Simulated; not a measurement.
# Stack of 2H-WS2 under honeycomb AlN, upper layer turned by 180° in a perpendicular field, part 2 of 2

What dipole does a perpendicular field induce in the stack of 2H-WS2 under honeycomb AlN, upper layer turned by 180°, and does the gap follow? A positive field points along +c.

Plane-wave DFT, PBE-D3(BJ), built-in PAW.

So far. Step 2 (Relaxation): The lattice constant a goes from 3.155 to 3.139 Å.

## Step 3: Single point, field 0, start network

A sawtooth potential applies the field, turning back in the middle of the vacuum. With the dipole correction the typed value is the field outside the slab. The induced dipole is small, so the SCF threshold is tight.

The cell differs from the one that the last finished run ended in (c 44.176 → 24.237 Å).

Contents of input.yaml:

```yaml
crystal:
  lattice:
    - [3.1390026105, 0.0, 0.0]
    - [-1.5695013053, 2.7184560033, 0.0]
    - [0.0, 0.0, 24.2374669849]
  atoms:
    - { symbol: S, position: [0.3333333333, 0.6666666667, 0.3713259313] }
    - { symbol: W, position: [0.0, 0.0, 0.4366760591] }
    - { symbol: S, position: [0.3333333333, 0.6666666667, 0.5019406814] }
    - { symbol: "N", position: [0.6666666667, 0.3333333333, 0.6286740687] }
    - { symbol: Al, position: [0.0, 0.0, 0.6278782971] }
kpoints:
  mp_grid: { grid: [18, 18, 1] }
  band_path:
    path: [[0, 0, 0], [0.5, 0, 0], [0.33333333, 0.33333333, 0], [0, 0, 0]]
    npoints: 16
hamiltonian:
  xc: pbe
  dispersion: d3bj
scf:
  occupations: { method: fermi_dirac, width: 0.02585 }
  convergence: { dr2_threshold: 1.0e-10 }
efield:
  axis: 3
  dipole_correction: true
  ramp_position: 0.97
  ramp_width: 0.06
  amplitude: 0
output:
  dos: { projected: true, e_range: [-6, 5] }
  write_potential: true
  write_density: true
  volumetric_format: npy
  elf: true
```

Run with:

```
dft run input.yaml --threads 2 --pin off --max-ram 3072MiB --backend cpu --events-out ev --progress --plain --runs-dir out
```

Numbers of over 12 decimals in the logs are rounded to 6 here.

The program printed:

```text
[...]
Crystal: 5 atoms, lattice volume = 206.824 Å³
Basis set: ecut = 420 eV, 4005 PW (Γ)
Bands: 22, of which v1, the nominal top of the filled ones, is band 17 counted from 1 (16 counted from 0)
Symmetry: 6 space group operations
[...]
k-points: 37 of 324 (time reversal used)
[...]
SCF iter   1: F=—  HF=-13116.007097 eV  |F-HF|=—  |Δ(HF+E_count)|=         —  Δρ=3.38e-3  dr2=4.21e-2  ethr=1.77e-3  p=0.045 e·Å  D=3.92e-2 V/Å  ΔV_dip=-0.95 eV  dr2_dipole=1.03e-3  V_vac-E_F(+/−)=3.95/4.90 eV  ⟨swp⟩=10.6  Hψ=5452  notcnv=0
efield: sawtooth ramp at fractional position 0.9700 (set: `efield.ramp_position`, or a place that a band, a saddle search or an elastic batch's reference lends), width 0.0600; the density the first Hamiltonian is built on has a dipole p = 0.045 e·Å; the dipole correction subtracts the counter field D = 3.92e-2 V/Å, which shifts the + side's vacuum level by -0.95 eV against the − side's; the planar-averaged density in the ramp window peaks in size at 2.1e-5 e/Å³
[...]
SCF iter   2: F=—  HF=-13116.022585 eV  |F-HF|=—  |Δ(HF+E_count)|=   1.55e-2  Δρ=3.64e-3  dr2=1.42e-1  ethr=1.24e-4  p=0.021 e·Å  D=1.80e-2 V/Å  ΔV_dip=-0.44 eV  dr2_dipole=1.16e-2  V_vac-E_F(+/−)=4.30/4.74 eV  ⟨swp⟩=3.6  Hψ=1933  notcnv=0  defer=37
[...]
SCF iter  14: F=-13116.007069 eV  HF=-13116.007069 eV  |F-HF|=7.46e-11  |Δ(HF+E_count)|=  1.82e-12  Δρ=9.27e-8  dr2=7.40e-11  ethr=1.00e-12  p=0.007 e·Å  D=6.15e-3 V/Å  ΔV_dip=-0.15 eV  dr2_dipole=5.54e-12  V_vac-E_F(+/−)=4.45/4.60 eV  ⟨swp⟩=2.3  Hψ=1387  notcnv=0
SCF 1 converged in 14 iterations: F = -13116.007069 eV  dr2 = 7.40e-11
[...]
NSCF: frozen V_eff on 49 k-points
efield: sawtooth ramp at fractional position 0.9700 (kept from the solve that this one continues, or follows in the run), width 0.0600; the density the first Hamiltonian is built on has a dipole p = 0.007 e·Å; the dipole correction subtracts the counter field D = 6.15e-3 V/Å, which shifts the + side's vacuum level by -0.15 eV against the − side's; the planar-averaged density in the ramp window peaks in size at 1.3e-6 e/Å³
[...]
SCF converged after 14 iterations
Free energy (F): -13116.007069 eV
[...]
Internal energy: -13116.007069 eV  (E = F + TS)
E sigma→0 (E₀):  -13116.007069 eV
Fermi energy:    1.051304 eV
Dipole field:    D = 0.006157 V/Å  (p = 0.007037 e·Å, saw-weighted, corrected)
Work function:   Φ+ = 4.4537 eV   Φ− = 4.6029 eV
Levels:          The Fermi level and band energies are counted from a zero that moves with the ramp; work functions are not
[...]
--- Band table (eV; the first three rows and the last of 37) ---
  k-point 0: bands = [... 13 lower, -1.5328, -0.6731, -0.6731, -0.1088, 2.9515, 2.9515, 3.0576, 3.0576, ... 1 higher]
  k-point 1: bands = [... 13 lower, -1.3194, -0.8476, -0.6982, -0.1135, 2.8632, 2.9119, 3.0014, 3.0598, ... 1 higher]
  k-point 2: bands = [... 13 lower, -1.3669, -1.1265, -0.7697, -0.1838, 2.5532, 2.8108, 2.8787, 3.3210, ... 1 higher]
  k-point 36: bands = [... 13 lower, -3.3390, -2.4971, -0.1805, 0.1535, 1.9936, 3.2423, 4.0163, 5.2505, ... 1 higher]
```

Elapsed: 47 s, on 2 threads of Intel Xeon at 2.50GHz (Skylake/Cascade Lake), shared host; peak memory 0.54 GiB; 81 s of CPU time.

The column dr2 measures how far the density is from self-consistency, as an energy; F and HF (Harris–Foulkes) agree once it is small.

This step gave:

```
gap on the k-mesh                  : 1.824 eV
dipole along the normal            : 0.007037 e·Å
gap along the path                 : 1.824 eV
smallest direct gap along the path : 1.840 eV
step between the vacuum levels     : -0.1492 eV
ionisation energy, upper face      : 5.352 eV
electron affinity, upper face      : 3.527 eV
ionisation energy, lower face      : 5.501 eV
gap, the smaller of path and mesh  : 1.824 eV
```

Running mean over a fixed 2.6 Å (it still follows the layers) of the planar mean; the ramp of the sawtooth is left out. Electron's electrostatic potential energy less the Fermi level against z:

```tsv
z (Å)	electron's electrostatic potential energy less the Fermi level (eV)
3	4.60
4	4.60
5	4.60
6	4.57
7	3.93
8	-0.658
9	-6.37
10	-12.4
11	-12.4
12	-7.82
13	-2.12
14	-1.40
15	-3.97
16	-2.73
17	2.82
18	4.35
19	4.45
20	4.45
21	4.45
```

The density of states has structure finer than the step of the table below, so its rows give means over 0.25 eV, whole bins alone (the curve runs from -6 to 2.3 eV). Peaks (eV: height): -5.200: 7.80, -4.680: 8.49, -4.590: 9.09, -4.480: 7.50, -2.140: 8.35, -1.840: 8.15, 1.610: 6.84.

The density of states by energy, zero at the Fermi level of the run, which the smearing sets inside the gap; means over each step:

energy (eV), density of states (states/eV a cell) and a bar:
```
    -5.75       3.94 ######################
    -5.50       3.90 ######################
    -5.25       3.70 #####################
    -5.00       2.24 #############
    -4.75       3.02 #################
    -4.50       5.18 #############################
    -4.25       2.66 ###############
    -4.00       2.09 ############
    -3.75       2.22 #############
    -3.50       3.35 ###################
    -3.25       5.29 ##############################
    -3.00       4.58 ##########################
    -2.75       3.90 ######################
    -2.50       2.66 ###############
    -2.25       4.05 #######################
    -2.00       3.93 ######################
    -1.75       4.57 ##########################
    -1.50       2.65 ###############
    -1.25       2.87 ################
    -1.00       0.91 #####
    -0.75       0.00 
    -0.50       0.00 
    -0.25       0.00 
     0.00       0.00 
     0.25       0.00 
     0.50       0.00 
     0.75       0.00 
     1.00       1.55 #########
     1.25       2.85 ################
     1.50       3.21 ##################
     1.75       4.89 ############################
     2.00       2.74 ################
```

Projected DOS per atom over height of the atomic layer and energy from the Fermi level. Layers: S W S AlN from below.

Values in states/eV, 22 rows by 4 columns, each cell a mean:
```
0.42 1.87 0.39 0.03
0.76 2.75 0.76 0.03
0.45 1.56 0.42 0.04
0.24 0.66 0.22 0.02
0.00 0.00 0.00 0.00
0.00 0.00 0.00 0.00
0.00 0.00 0.00 0.00
0.00 0.00 0.00 0.00
0.02 0.11 0.02 0.20
0.12 0.68 0.22 0.85
0.26 1.29 0.50 0.89
0.85 1.21 0.48 0.86
0.33 0.34 0.24 0.86
1.03 0.59 0.87 0.85
1.43 0.94 1.43 0.53
0.75 0.76 0.83 0.34
0.42 0.51 0.42 0.35
0.76 0.86 0.73 0.35
1.10 0.92 1.08 0.37
0.63 0.55 0.48 0.58
0.94 0.91 0.93 0.42
0.76 0.67 0.88 0.38
```
Columns: height of the atomic layer (Å) from 9 to 15.2 (not evenly spaced); rows upwards: energy from the Fermi level (eV) from -5.96 to 2.23.

Electronic bands along the path, in eV, zero at the Fermi level of the run, which the smearing sets inside the gap:

```tsv
point	band 14	band 15	band 16	band 17	band 18	band 19	band 20	band 21
Γ	-2.58	-1.72	-1.72	-1.16	1.90	1.90	2.01	2.01
halfway	-2.98	-2.23	-2.11	-1.86	1.19	1.52	2.15	3.11
M	-2.48	-2.23	-2.10	-1.24	1.97	2.31	2.71	3.67
halfway	-3.51	-3.21	-1.60	-1.09	1.61	2.62	2.71	3.45
K	-4.39	-3.55	-1.23	-0.90	0.94	2.19	2.96	4.20
halfway	-2.72	-2.51	-2.04	-1.86	0.93	1.77	1.98	3.51
Γ	-2.58	-1.72	-1.72	-1.16	1.90	1.90	2.01	2.01
```

ELF in the ca plane at fractional y = 0.000, with atoms of W and Al within 0.2 Å of it. It is the smooth field of the valence electrons, not physical close to the nuclei.

Values, 5 rows by 16 columns, each cell a mean:
```
0.00 0.01 0.07 0.27 0.48 0.52 0.28 0.09 0.13 0.13 0.20 0.08 0.01 0.00 0.00 0.00
0.00 0.06 0.44 0.67 0.36 0.32 0.65 0.41 0.22 0.67 0.53 0.13 0.01 0.00 0.00 0.00
0.00 0.12 0.63 0.76 0.46 0.39 0.74 0.55 0.22 0.70 0.56 0.15 0.01 0.00 0.00 0.00
0.00 0.04 0.30 0.56 0.37 0.38 0.54 0.30 0.21 0.54 0.46 0.11 0.01 0.00 0.00 0.00
0.00 0.00 0.03 0.19 0.48 0.49 0.22 0.06 0.10 0.05 0.12 0.07 0.01 0.00 0.00 0.00
```
Columns run along c (16.0 Å, from fractional 0.23 to 0.89 of the cell), rows up along a (3.1 Å). Atoms in or near the plane, at fractional coordinates: W at (0.44, 0.00), Al at (0.63, 0.00).

Valence density in the ca plane at fractional y = 0.000, with atoms of W and Al within 0.2 Å of it. It is the smooth field of the valence electrons, not physical close to the nuclei.

Ten steps, logarithmic in the rise over the least value, from '0' (0.0 e/Å³) to '9' (5.0 e/Å³), each cell a mean:
```
00000001234699996432111122222210000000000000
00000012334578875433211123333210000000000000
00000013445445544544321234443210000000000000
00000023455444444554321234543210000000000000
00000023455444444554321234543210000000000000
00000012344456654443211134443210000000000000
00000001234589985432111122222210000000000000
00000001234699996432111121112110000000000000
```
Columns run along c (16.0 Å, from fractional 0.23 to 0.89 of the cell), rows up along a (3.1 Å). Atoms in or near the plane, at fractional coordinates: W at (0.44, 0.00), Al at (0.63, 0.00).

Electrostatic potential energy in the ca plane at fractional y = 0.000, with atoms of W and Al within 0.2 Å of it. With pseudopotentials it is smooth inside the atoms' cores, unlike the true potential.

Ten even steps from '0' (-45 eV) to '9' (6 eV), each cell a mean:
```
99999999998500005899999866765799999999999999
99999999998731137899999986667899999999999999
99999999888876678888999998889999999999999999
99999999877888888778999999999999999999999999
99999999877888888778999999899999999999999999
99999999988864467889999987778999999999999999
99999999998610016899999875666899999999999999
99999999998400004899999866875799999999999999
```
Columns run along c (16.0 Å, from fractional 0.23 to 0.89 of the cell; values clipped at the 3rd and 97th percentile), rows up along a (3.1 Å). Atoms in or near the plane, at fractional coordinates: W at (0.44, 0.00), Al at (0.63, 0.00).

The gap is 1.82 eV, with the valence edge 5.35 eV and the conduction edge 3.53 eV under the upper vacuum level. Spin-orbit coupling, left out in this run, matters for the bands of elements this heavy.

## Step 4: Single point, field 0.1 V/Å

Edit input.yaml of step 3 so:

```diff
@@ -25,7 +25,6 @@
   dipole_correction: true
-  ramp_position: 0.97
-  ramp_width: 0.06
-  amplitude: 0
+  ramp_position: 0.9542
+  ramp_width: 0.0973
+  amplitude: 0.1
 output:
-  dos: { projected: true, e_range: [-6, 5] }
   write_potential: true
@@ -33,2 +32 @@
   volumetric_format: npy
-  elf: true
```

The program printed:

```text
[...]
Crystal: 5 atoms, lattice volume = 206.824 Å³
Basis set: ecut = 420 eV, 4005 PW (Γ)
Bands: 22, of which v1, the nominal top of the filled ones, is band 17 counted from 1 (16 counted from 0)
Symmetry: 6 space group operations
[...]
k-points: 37 of 324 (time reversal used)
[...]
k-point 0: bands = [... 13 lower, -1.5224, -0.6281, -0.6281, -0.1222, 2.9299, 2.9299, 3.0333, 3.0333, ... 1 higher]
  k-point 1: bands = [... 13 lower, -1.3277, -0.8050, -0.6533, -0.1259, 2.8484, 2.8834, 2.9806, 3.0346, ... 1 higher]
  k-point 2: bands = [... 13 lower, -1.3321, -1.1273, -0.7247, -0.1961, 2.5331, 2.7875, 2.8560, 3.2978, ... 1 higher]
  k-point 36: bands = [... 13 lower, -3.3515, -2.5162, -0.1747, 0.1700, 1.9712, 3.2189, 3.9935, 5.2695, ... 1 higher]
[key lines of the parts left out:]
SCF converged after 20 iterations
Free energy (F): -13116.009639 eV
Fermi energy:    1.049656 eV
Dipole field:    D = 0.038809 V/Å  (p = 0.044358 e·Å, saw-weighted, corrected)
```

The job ended after 54 s (2 threads; peak memory 0.53 GiB; 97 s of CPU time).

The dipole is 0.0444 e·Å, 0.0373 e·Å from its value without field, and the gap 1.785 eV.

## Step 5: Single point, field -0.1 V/Å

Edit input.yaml of step 4 so:

```diff
@@ -27,3 +27,3 @@
   ramp_width: 0.0973
-  amplitude: 0.1
+  amplitude: -0.1
 output:
```

The program printed:

```text
[...]
Crystal: 5 atoms, lattice volume = 206.824 Å³
Basis set: ecut = 420 eV, 4005 PW (Γ)
Bands: 22, of which v1, the nominal top of the filled ones, is band 17 counted from 1 (16 counted from 0)
Symmetry: 6 space group operations
[...]
k-points: 37 of 324 (time reversal used)
[...]
k-point 0: bands = [... 13 lower, -1.5228, -0.7187, -0.7187, -0.0944, 2.9732, 2.9732, 3.0828, 3.0828, ... 1 higher]
  k-point 1: bands = [... 13 lower, -1.3099, -0.8905, -0.7438, -0.0999, 2.8773, 2.9406, 3.0220, 3.0860, ... 1 higher]
  k-point 2: bands = [... 13 lower, -1.4049, -1.1219, -0.8153, -0.1703, 2.5724, 2.8349, 2.9018, 3.3447, ... 1 higher]
  k-point 36: bands = [... 13 lower, -3.3239, -2.4767, -0.1932, 0.1437, 2.0163, 3.2660, 4.0393, 5.2300, ... 1 higher]
[key lines of the parts left out:]
SCF converged after 18 iterations
Free energy (F): -13116.008231 eV
Fermi energy:    1.056571 eV
Dipole field:    D = -0.026479 V/Å  (p = -0.030265 e·Å, saw-weighted, corrected)
```

Wall time 53 s (2 threads); peak memory 0.54 GiB.

The dipole is -0.0303 e·Å, -0.0373 e·Å from its value without field, and the gap 1.857 eV.

## Step 6: Response, atoms held

This step: plane-wave DFT, PBE-D3(BJ), built-in PAW; response to a field along the normal, atoms held.

The dipoles give the slope, and the difference of two potentials shows where the field is screened.

This step gave:

- equivalent conductor thickness p/(ε₀AE): 7.912 Å
- distance between the outer atoms: 6.237 Å

Table of dipole of the cell by applied field:

```tsv
applied field (V/Å)	dipole of the cell (e·Å)
-0.1000	-0.0303
0.0000	0.00704
0.1000	0.0444
```

Local field over the applied field, running mean. From the potentials at -0.1 and 0.1 V/Å; running mean over 2.8 Å. Table of local field over applied field by z:

z (Å), local field over applied field and a bar:
```
        5      0.996 ##############################
        6      0.965 #############################
        7      0.802 ########################
        8      0.493 ##############
        9      0.195 #####
       10      0.057 
       11      0.046 
       12      0.114 ##
       13      0.208 #####
       14      0.207 #####
       15      0.159 ####
       16      0.319 #########
       17      0.638 ###################
       18      0.907 ###########################
       19      0.986 ##############################
       20      0.998 ##############################
```

Electrons, planar mean, per unit field. The induced electron density by z:

z (Å), induced electron density (e/Å³ per V/Å) and a bar from the least value:
```
      4.5    0.00000 ###############
      5.0    0.00001 ###############
      5.5    0.00004 ###############
      6.0    0.00013 ################
      6.5    0.00037 #################
      7.0    0.00099 ###################
      7.5    0.00233 #########################
      8.0    0.00362 ##############################
      8.5    0.00204 ########################
      9.0    0.00098 ###################
      9.5    0.00033 #################
     10.0   -0.00055 #############
     10.5    0.00017 ################
     11.0    0.00026 ################
     11.5    0.00006 ###############
     12.0   -0.00071 ############
     12.5   -0.00105 ###########
     13.0   -0.00189 #######
     13.5   -0.00021 ##############
     14.0    0.00193 #######################
     14.5    0.00190 #######################
     15.0   -0.00080 ############
     15.5    0.00078 ##################
     16.0   -0.00314 ##
     16.5   -0.00372 
     17.0   -0.00223 ######
     17.5   -0.00100 ###########
     18.0   -0.00041 ##############
     18.5   -0.00015 ###############
     19.0   -0.00005 ###############
     19.5   -0.00002 ###############
     20.0   -0.00001 ###############
```

The smaller of the gaps on the path and on the k-mesh, counted as 0 under 0.03 eV. Table of gap by applied field:

```tsv
applied field (V/Å)	gap (eV)
-0.1000	1.86
0.0000	1.82
0.1000	1.78
```

By hand: between -0.1 and 0.1 V/Å the dipole changes by 0.07462 e·Å, a slope of 0.3731 e·Å²/V. A perfect conductor of thickness t has p = ε₀AEt, so t = 180.95 × 0.3731 / 8.533 = 7.91 Å (e/ε₀ = 180.95 V·Å, A in Å²).

The induced dipole is that of a conductor 7.91 Å thick.

## Step 7: Summary of results

```json
{
  "gap without field": "1.82 eV",
  "ionisation energy, upper face": "5.35 eV",
  "electron affinity, upper face": "3.53 eV",
  "step between the vacuum levels": "-0.149 eV",
  "equivalent conductor thickness, atoms held": "7.91 Å"
}
```

In words: The induced dipole equals that of a perfect conductor 7.91 Å thick, while the outer atoms lie 6.24 Å apart; an out-of-plane ε follows only once a thickness t is chosen, by 1 − 1/ε = 7.91 Å / t. The two faces differ: the vacuum level above lies 0.15 eV lower than the one below. The gap goes from 1.82 eV to 1.86 eV at -0.1 V/Å. Semilocal functionals give gaps that are too small, and excitons are not included. Spin-orbit coupling is left out, which matters for the bands of elements this heavy.

[Logs are printed without paths, hosts, clocks, repeated set-up lines and the standing remarks that a program may print on its own settings, such as how far it seeks lower states.]

[Hosts, paths, dates, database ids (printed as entryN), source tags and the programs' standing remarks are cut or masked in the printed files.]

[Maps of the electrostatic potential energy from the program leave out the sawtooth potential of an applied field or a dipole correction, so their vacuum need not be flat; planar profiles and work functions include it.]
